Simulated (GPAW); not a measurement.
Records of electronic-structure calculations.

**Work function of 2H-WSTe monolayer at several levels**

The cell holds 3 atoms: 1 Te, 1 W and 1 S. Its edges and angles: a = 3.362 Å, b = 3.362 Å, c = 19.391 Å, α = 90.0°, β = 90.0°, γ = 120.0°. Vacuum lies along c.

```xyz
3
Lattice="3.3621 0.0000 0.0000 -1.6811 2.9117 0.0000 0.0000 0.0000 19.3914" Properties=species:S:1:pos:R:3
Te    0.0000    1.9411    8.0000
W     0.0000    0.0000    9.9081
S     0.0000    1.9411   11.3914
```

```
method                                                                              : GPAW, PAW setups; slab in vacuum (and 2 further levels or steps)
program                                                                             : GPAW 26.7.0
settings of one run                                                                 : mode pw, cutoff 400 eV, PBE, k mesh (9, 9), fermi-dirac smearing, smearing width 0.05 eV, nbands 160, dipole on, probe 5.8 Å, vac 8 Å
cost                                                                                : 9 runs, 6.2 min in all on 1 thread of Arm Neoverse V2, shared host (the runs of this entry)
notes                                                                               : The levels nearest the Fermi level on the mesh lie 1.25 eV apart, so the slab is gapped there: the smearing puts the Fermi level inside the gap, and from either face the ionisation energy is the work function plus 0.61 eV. Both are Kohn-Sham levels on the mesh, and semilocal gaps are too small, so the affinity tends to come out too large and the ionisation energy too small. Work functions of a gapped slab move with the place of the Fermi level in the gap; over the runs without a planted fault the highest filled level on the mesh lies 5.62 (revPBE) to 6.12 eV (vdW-DF2) under the upper vacuum level. The relaxation of atoms and cell ran in a fully periodic cell without the dipole layer, so the atoms of this polar layer felt a small spurious field. The layer’s cell and atoms come from the relaxation; spin-orbit coupling and temperature are left out.
work function, upper and lower face (Fermi level placed in the gap by the smearing) : 5.107 and 3.704 eV
ionisation energy from the upper face (highest filled level on the mesh)            : 5.72 eV
electron affinity from the upper face (lowest empty Kohn-Sham level on the mesh)    : 4.47 eV
dipole along the normal                                                             : -0.0762 e Å
```

With plane waves and PBE the ionisation energy from the upper face is 5.72 eV and the Kohn-Sham electron affinity 4.47 eV. The two faces differ by 1.4 eV, the step that the slab's dipole makes (e p/(ε0 A) gives 1.4 eV), so the dipole layer is needed.

[Logs are printed without paths, hosts, clocks, repeated set-up lines and the standing remarks that a program may print on its own settings, such as how far it seeks lower states.]

[Hosts, paths, dates, database ids (printed as entryN), source tags and the programs' standing remarks are cut or masked in the printed files.]
